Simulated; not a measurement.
**What Li2TeH2O (built on the sites of a database entry of LiHO) distorts into**

Aim: this structure of Li2TeH2O (built on the sites of a database entry of LiHO) is to be tested for unstable modes, and one is followed downhill.

Main program and level: unnamed code; DFT PBEsol, scalar-relativistic, plane waves, PAW.

This is a report of a sequence of runs, with most program output left out.

The structure was built from a prototype and need not be the compound's stable phase.

**1. The starting structure**

Symmetry: P4mm, No. 99, tetragonal system. The conventional cell has a = 4.245 Å, b = 4.245 Å, c = 4.281 Å, α = 90.00°, β = 90.00°, γ = 90.00°. Nearest to Li lie 2 O at 2.14 Å and 4 H at 2.25 to 2.48 Å and 2 Te at 2.81 Å. Nearest to H lie 1 O at 0.98 Å. H has 1 Te at 1.69 Å nearest. Nearest to O lie 1 H at 0.98 Å and 4 Li at 2.14 Å. Te has 2 H at 1.69 to 2.59 Å and 4 Li at 2.81 Å nearest. Farther neighbours and most contacts between anions are not listed.

As a file:

```cif
data_structure
_symmetry_space_group_name_H-M 'P 1'
_symmetry_Int_Tables_number 1
_cell_length_a 4.2448
_cell_length_b 4.2448
_cell_length_c 4.2806
_cell_angle_alpha 90.000
_cell_angle_beta 90.000
_cell_angle_gamma 90.000
_cell_volume 77.13
loop_
_atom_site_label
_atom_site_type_symbol
_atom_site_fract_x
_atom_site_fract_y
_atom_site_fract_z
_atom_site_occupancy
Li1 Li 0.00000 0.00000 0.14645 1
Li2 Li 0.50000 0.50000 0.14645 1
H3 H 0.00000 0.50000 0.44788 1
H4 H 0.50000 0.00000 0.32317 1
O5 O 0.00000 0.50000 0.21859 1
Te6 Te 0.50000 0.00000 0.71746 1
```

**2. Phonons on a q mesh**

The cell comes from relaxations at this level that are not shown. Stability and thermal properties need the whole zone. Linear response on a 4×4×4 q mesh gives force constants as far as a supercell of that size would.

input.yaml reads:

```yaml
crystal:
  lattice:
    - [4.244766006, 0.0, 0.0]
    - [0.0, 4.244766006, 0.0]
    - [0.0, 0.0, 4.2805578995]
  atoms:
    - { symbol: Li, position: [0.0, 0.0, 0.1464530351] }
    - { symbol: Li, position: [0.5, 0.5, 0.1464530351] }
    - { symbol: H, position: [0.0, 0.5, 0.4478791557] }
    - { symbol: H, position: [0.5, 0.0, 0.323172483] }
    - { symbol: O, position: [0.0, 0.5, 0.2185863985] }
    - { symbol: Te, position: [0.5, 0.0, 0.7174558926] }
kpoints:
  mp_grid: { grid: [8, 8, 8] }
hamiltonian:
  xc: pbesol
scf:
  occupations: { method: gaussian, width: 0.01 }
output:
  eigenvalues: true
phonons:
  method: dfpt
  qmesh: [4, 4, 4]
  temperatures: { t_max: 1000, t_step: 50 }
  qpath:
    path:
      - [[0.0, 0.0, 0.0], [0.0, 0.5, 0.0], [0.5, 0.5, 0.0], [0.0, 0.0, 0.0], [0.0, 0.0, 0.5], [0.0, 0.5, 0.5], [0.5, 0.5, 0.5], [0.0, 0.0, 0.5]]
      - [[0.0, 0.5, 0.0], [0.0, 0.5, 0.5]]
      - [[0.5, 0.5, 0.0], [0.5, 0.5, 0.5]]
    npoints: 10
```

The run is started by

```
> dft run input.yaml --threads 8 --pin off --max-ram 14336MiB --backend cpu --events-out ev --progress --plain --runs-dir out
```

It took 5.8 min on 8 threads of AMD EPYC 9R45, shared host; peak memory 2.1 GiB.

This step gave:

```yaml
gap_on_the_k_mesh: 0.1849 eV
volume_per_atom: 12.85 Å³
sum_rule_residual_before_enforcement: 2.74e-4 eV/Å²
lowest_frequency_on_the_path: -314.1 cm⁻¹
point_group: 4mm
highest_frequency_on_the_path_or_at_a_solved_wavevector: 3565 cm⁻¹
highest_optical_mode_at_the_zone_centre_no_lo_to_term: 3564 cm⁻¹
lowest_optical_zone_centre_mode: -311.7 cm⁻¹
lowest_mode_on_the_q_mesh_acoustic_modes_at_gamma_apart: -314.1 cm⁻¹
```

Frequencies (cm⁻¹) solved at each irreducible wavevector; negative means imaginary. Frequencies by wavevector, by row:

| q in reciprocal lattice units | star | mode 1 | mode 2 | mode 3 | mode 4 | mode 16 | mode 17 | mode 18 |
| --- | --- | --- | --- | --- | --- | --- | --- | --- |
| 0 0 0 | 1 | -311.7 | -311.7 | 0 | 0 | 680.1 | 1819 | 3564 |
| 0 0 0.25 | 2 | -219.4 | -219.4 | 52.7 | 52.7 | 678.4 | 1907 | 3565 |
| 0 0 -0.5 | 1 | -118.5 | -118.5 | 93.5 | 115.9 | 676.3 | 1960 | 3565 |
| 0 0.25 0 | 4 | -301.3 | -298.4 | 44.6 | 47.5 | 718 | 1818 | 3564 |
| 0 0.25 0.25 | 8 | -209.7 | -178.6 | 45.7 | 74.4 | 720.1 | 1902 | 3564 |
| 0 0.25 -0.5 | 4 | -115.2 | -29.1 | 70.5 | 108.2 | 722.2 | 1956 | 3565 |
| 0 -0.5 0 | 2 | -296.4 | -290.8 | 62.4 | 76 | 722 | 1818 | 3564 |
| 0 -0.5 0.25 | 4 | -199.7 | -169.7 | 55 | 88.9 | 739.2 | 1900 | 3564 |
| 0 -0.5 -0.5 | 2 | -112.3 | 29.4 | 41.2 | 117 | 751.5 | 1952 | 3565 |
| 0.25 0.25 0 | 4 | -307.3 | -284.7 | 53.2 | 56 | 701.4 | 1818 | 3564 |
| 0.25 0.25 0.25 | 8 | -190.3 | -154.3 | 57.5 | 65.2 | 711.3 | 1901 | 3564 |
| 0.25 0.25 -0.5 | 4 | -50.4 | 23 | 61.7 | 77.7 | 718.9 | 1953 | 3565 |
| 0.25 -0.5 0 | 4 | -305.7 | -294 | 63.6 | 77.2 | 699.5 | 1817 | 3564 |
| 0.25 -0.5 0.25 | 8 | -170.9 | -169.3 | 65.6 | 70.6 | 706.9 | 1900 | 3564 |
| 0.25 -0.5 -0.5 | 4 | -31.6 | 31.2 | 54.5 | 65.7 | 711.9 | 1952 | 3565 |
| -0.5 -0.5 0 | 1 | -314.1 | -314.1 | -19.5 | 64.4 | 687.5 | 1817 | 3564 |
| -0.5 -0.5 0.25 | 2 | -169.5 | -169.5 | -16.5 | 78.5 | 687 | 1900 | 3564 |
| -0.5 -0.5 -0.5 | 1 | -12.3 | 29.9 | 29.9 | 89.3 | 685.7 | 1952 | 3564 |

Interpolated from a 4×4×4 q mesh, with the LO-TO term (at Γ the limit along the path; where Γ stands inside the path, tables give the limit on arrival). The phonon branches at the labelled points (cm⁻¹):

| point | branch 1 | branch 2 | branch 3 | branch 4 | branch 15 | branch 16 | branch 17 | branch 18 |
| --- | --- | --- | --- | --- | --- | --- | --- | --- |
| Γ | -312 | -308 | 0 | 0 | 680 | 713 | 1819 | 3564 |
| halfway | -301 | -298 | 45 | 48 | 682 | 718 | 1818 | 3564 |
| X | -296 | -291 | 62 | 76 | 684 | 722 | 1818 | 3564 |
| halfway | -306 | -294 | 64 | 77 | 686 | 700 | 1817 | 3564 |
| M | -314 | -314 | -20 | 64 | 688 | 688 | 1817 | 3564 |
| halfway | -307 | -285 | 53 | 56 | 684 | 701 | 1818 | 3564 |
| Γ | -312 | -308 | 0 | 0 | 680 | 713 | 1819 | 3564 |
| halfway | -220 | -220 | 53 | 53 | 678 | 678 | 1907 | 3565 |
| Z | -118 | -118 | 94 | 116 | 676 | 676 | 1960 | 3565 |
| halfway | -115 | -29 | 70 | 108 | 684 | 722 | 1956 | 3565 |
| R | -112 | 29 | 41 | 117 | 692 | 752 | 1952 | 3565 |
| halfway | -32 | 31 | 54 | 66 | 689 | 712 | 1952 | 3565 |
| A | -12 | 30 | 30 | 89 | 686 | 686 | 1952 | 3564 |
| halfway | -50 | 23 | 62 | 78 | 681 | 719 | 1953 | 3565 |
| Z | -118 | -118 | 94 | 116 | 676 | 676 | 1960 | 3565 |
| jump to X | -296 | -291 | 62 | 76 | 684 | 722 | 1818 | 3564 |
| halfway | -200 | -170 | 55 | 89 | 688 | 739 | 1900 | 3564 |
| R | -112 | 29 | 41 | 117 | 692 | 752 | 1952 | 3565 |
| jump to M | -314 | -314 | -20 | 64 | 688 | 688 | 1817 | 3564 |
| halfway | -170 | -170 | -16 | 78 | 687 | 687 | 1900 | 3564 |
| A | -12 | 30 | 30 | 89 | 686 | 686 | 1952 | 3564 |

Symmetry leaves 18 wavevectors to solve. The lowest mode among them, the acoustic zeros apart, lies at q = (-0.5, -0.5, 0) and is imaginary, 314.1i cm⁻¹, so the energy falls along it.

**3. The mode frozen in, largest atomic shift 0 Å**

The mode followed lies at Γ with frequency 311.7i cm⁻¹ and is 2-fold degenerate, one of the unstable modes though not the softest. At small amplitude the distorted cell has space group no. 6 by a symmetry search on the positions. The undistorted cell that holds it gives the zero of energy on the same k mesh.

input.yaml, the sections that differ from step 2:

```yaml
output:
  forces: true
  stress: true
  eigenvalues: true
# crystal, kpoints, hamiltonian, scf: as in step 2
# phonons: removed
```

Run time: 0.65 s. Hardware: 8 threads; peak memory 0.6 GiB; 3.9 s of CPU time.

This step gave:

| Quantity | Value |
| --- | --- |
| pressure | 0.001267 GPa |
| gap on the k-mesh | 0.1850 eV |
| energy from the undistorted cell | 0 meV/atom |

The run ends at a pressure of 0.00 GPa, with forces up to 5.5e-4 eV/Å.

**4. The mode frozen in, largest atomic shift 0.22 Å**

The atoms are moved along the unstable eigenvector, the largest shift by 0.22 Å, with the cell fixed.

input.yaml, the sections that differ from step 3:

```yaml
crystal:
  lattice:
    - [4.244766006, 0.0, 0.0]
    - [0.0, 4.244766006, 0.0]
    - [0.0, 0.0, 4.2805578995]
  atoms:
    - { symbol: Li, position: [0.0, -0.0036844681, 0.1464530351] }
    - { symbol: Li, position: [0.5, 0.4990647813, 0.1464530351] }
    - { symbol: H, position: [0.0, 0.4923859875, 0.4478791557] }
    - { symbol: H, position: [0.5, -0.0518285342, 0.323172483] }
    - { symbol: O, position: [0.0, 0.496947956, 0.2185863985] }
    - { symbol: Te, position: [0.5, 0.0011035138, 0.7174558926] }
# kpoints, hamiltonian, scf, output: as in step 3
```

Run time: 1.2 s. Hardware: 8 threads; peak memory 0.72 GiB; 7.9 s of CPU time.

Numbers from this step:

```yaml
pressure: -0.1805 GPa
gap_on_the_k_mesh: 0.1994 eV
energy_from_the_undistorted_cell: -1.018 meV/atom
```

The energy, extrapolated to zero smearing, is -1.02 meV/atom against the undistorted cell.

The run ends at a pressure of -0.18 GPa, with forces up to 0.22 eV/Å.

**5. Energy along the mode, all amplitudes (two of the runs are shown above)**

An imaginary frequency means negative curvature, so the energy should fall and then rise again as anharmonic terms take over.

This step gave:

```yaml
depth_at_the_lowest_point_sampled: 1.018 meV/atom
largest_atomic_shift_at_that_point: 0.22 Å
```

Table of energy from the parent by largest atomic shift:

| largest atomic shift (Å) | energy from the parent (meV/atom) |
| --- | --- |
| 0.000 | 0 |
| 0.040 | -0.055 |
| 0.080 | -0.213 |
| 0.140 | -0.574 |
| 0.220 | -1.02 |
| 0.320 | -0.671 |
| 0.450 | 3.58 |
| 0.600 | 18.4 |

Displacement at unit largest shift by atom:

| atom | x (Å) | y (Å) | z (Å) | size |
| --- | --- | --- | --- | --- |
| Li1 | 0.00 | -0.07 | 0.00 | 0.07 |
| Li2 | 0.00 | -0.02 | 0.00 | 0.02 |
| H3 | 0.00 | -0.15 | 0.00 | 0.15 |
| H4 | 0.00 | -1.00 | 0.00 | 1.00 |
| O5 | 0.00 | -0.06 | 0.00 | 0.06 |
| Te6 | 0.00 | 0.02 | 0.00 | 0.02 |

The lowest of the steps tried is at 0.22 Å, 1.02 meV/atom below the parent; the bottom of the well need not coincide with a step.

**6. Relaxing from the distorted cell**

Starting from the lowest point found, all atoms and the cell are let go, so that strain and other modes of the same symmetry can join in.

input.yaml, as its differences from that of step 4:

```diff
@@ -22 +22,6 @@
   eigenvalues: true
+relax:
+  adjacent_minimum: "off"
+  f_tol: 0.002
+  max_steps: 120
+  cell: { stress_tol: 0.03 }
```

Run time: 33 s. Hardware: 8 threads; peak memory 0.81 GiB; 4 min of CPU time.

Relaxation path (22 of 28):

| step | energy less that of the first step (eV) | largest force component (eV/Å) | pressure (GPa) | volume (Å³) |
| --- | --- | --- | --- | --- |
| 1 | 0.0000 | 0.1602 | -0.18 | 77.13 |
| 2 | -0.0083 | 0.1821 | 0.12 | 76.85 |
| 4 | -0.0343 | 0.4378 | -0.50 | 78.02 |
| 5 | -0.0488 | 0.0985 | 0.21 | 77.98 |
| 6 | -0.0805 | 0.1352 | 0.09 | 78.95 |
| 7 | -0.1192 | 0.4715 | -0.35 | 79.66 |
| 9 | -0.2458 | 0.4632 | -0.58 | 80.58 |
| 10 | -0.3278 | 0.2629 | -0.38 | 80.67 |
| 11 | -0.3928 | 0.1864 | -0.32 | 80.37 |
| 13 | -0.4698 | 0.1538 | 0.00 | 78.26 |
| 14 | -0.4396 | 0.7052 | -1.34 | 77.62 |
| 15 | -0.4755 | 0.3041 | 0.12 | 77.91 |
| 16 | -0.4846 | 0.0451 | 0.11 | 77.59 |
| 18 | -0.4858 | 0.0272 | -0.03 | 77.67 |
| 19 | -0.4860 | 0.0112 | 0.00 | 77.65 |
| 20 | -0.4860 | 0.0013 | 0.00 | 77.67 |
| 22 | -0.4971 | 0.0147 | 0.12 | 77.95 |
| 23 | -0.4969 | 0.0212 | 0.00 | 78.44 |
| 24 | -0.4970 | 0.0031 | 0.00 | 78.46 |
| 25 | -0.4970 | 0.0016 | 0.00 | 78.46 |
| 27 | -0.4982 | 0.0005 | 0.00 | 78.50 |
| 28* | -0.4982 | 0.0005 | 0.00 | 78.50 |

Relaxation steps marked * repeat the geometry before them on a plane-wave basis chosen anew for their cell, so energy and pressure can jump there. Other such steps can lie between the rows shown. Relaxation steps 14, 18 were tried and not accepted.

The run keeps the 2 symmetry operations that it works with, so distortions that break them were not tested.

| cell as run | before | after | change |
| --- | --- | --- | --- |
| a (Å) | 4.245 | 4.108 | -3.2 % |
| b (Å) | 4.245 | 4.015 | -5.4 % |
| c (Å) | 4.281 | 4.761 | +11.2 % |
| α (°) | 90.00 | 89.88 | -0.1 % |
| volume (Å³/atom) | 12.85 | 13.08 | +1.8 % |

The atoms that moved most (Å, as changes of fractional coordinates times the final cell):

| atom | dx | dy | dz | length |
| --- | --- | --- | --- | --- |
| H4 | 0.000 | -1.252 | 1.560 | 2.000 |
| H3 | 0.000 | 0.282 | -0.410 | 0.498 |
| Te6 | 0.000 | 0.229 | -0.383 | 0.446 |
| Li1 | 0.000 | 0.264 | -0.325 | 0.419 |
| O5 | 0.000 | 0.257 | -0.299 | 0.394 |
| Li2 | 0.000 | 0.219 | -0.144 | 0.262 |

Final coordinates:

```cif
data_structure
_symmetry_space_group_name_H-M 'P 1'
_symmetry_Int_Tables_number 1
_cell_length_a 4.1075
_cell_length_b 4.0145
_cell_length_c 4.7607
_cell_angle_alpha 89.876
_cell_angle_beta 90.000
_cell_angle_gamma 90.000
_cell_volume 78.50
loop_
_atom_site_label
_atom_site_type_symbol
_atom_site_fract_x
_atom_site_fract_y
_atom_site_fract_z
_atom_site_occupancy
Li1 Li 0.00000 0.06213 0.07809 1
Li2 Li 0.50000 0.55371 0.11611 1
H3 H 0.00000 0.56285 0.36178 1
H4 H 0.50000 0.63595 0.65123 1
O5 O 0.00000 0.56108 0.15582 1
Te6 Te 0.50000 0.05826 0.63696 1
```

Numbers from this step:

```yaml
pressure: -0.001058 GPa
gap_on_the_k_mesh: 0.3649 eV
volume_per_atom: 13.08 Å³
```

The distorted start has space group Pm; the relaxation ends in Pm.

**7. The new phase in its own primitive cell**

The relaxed structure is symmetrised, reduced to its primitive cell and relaxed tightly, as its phonons need.

input.yaml reads:

```yaml
crystal:
  lattice:
    - [4.0145157849, 0.0, 0.0]
    - [0.0, 4.1075394274, 0.0]
    - [-0.0103121629, 0.0, 4.7606651468]
  atoms:
    - { symbol: Li, position: [0.9378701515, 0.0, 0.0780910121] }
    - { symbol: Li, position: [0.446287892, 0.5, 0.116114889] }
    - { symbol: H, position: [0.4371459124, 0.0, 0.3617788009] }
    - { symbol: H, position: [0.3640544075, 0.5, 0.6512336457] }
    - { symbol: O, position: [0.4389164092, 0.0, 0.1558209034] }
    - { symbol: Te, position: [0.941735991, 0.5, 0.636960749] }
kpoints:
  mp_grid: { grid: [8, 8, 6] }
hamiltonian:
  xc: pbesol
scf:
  occupations: { method: fixed }
output:
  forces: true
  stress: true
  eigenvalues: true
relax:
  adjacent_minimum: "off"
  f_tol: 0.001
  max_steps: 60
  cell: { stress_tol: 0.01 }
```

Wall time 2 s (8 threads); peak memory 0.71 GiB; 14 s of CPU time.

Little changed from the start: no atom moved by 0.005 Å and no cell edge by 0.1 %.

Numbers from this step:

```
pressure           : -6.38e-4 GPa
gap on the k-mesh  : 0.3648 eV
direct gap on mesh : 0.7664 eV
```

The largest force component left is 0.49 meV/Å and the pressure is -0.001 GPa, within the tolerances set. The cell now holds 13.08 Å³/atom.

[end of part 1 of 2]

[Logs are printed without paths, hosts, clocks, repeated set-up lines and the standing remarks that a program may print on its own settings, such as how far it seeks lower states.]

[Hosts, paths, dates, database ids (printed as entryN), source tags and the programs' standing remarks are cut or masked in the printed files.]
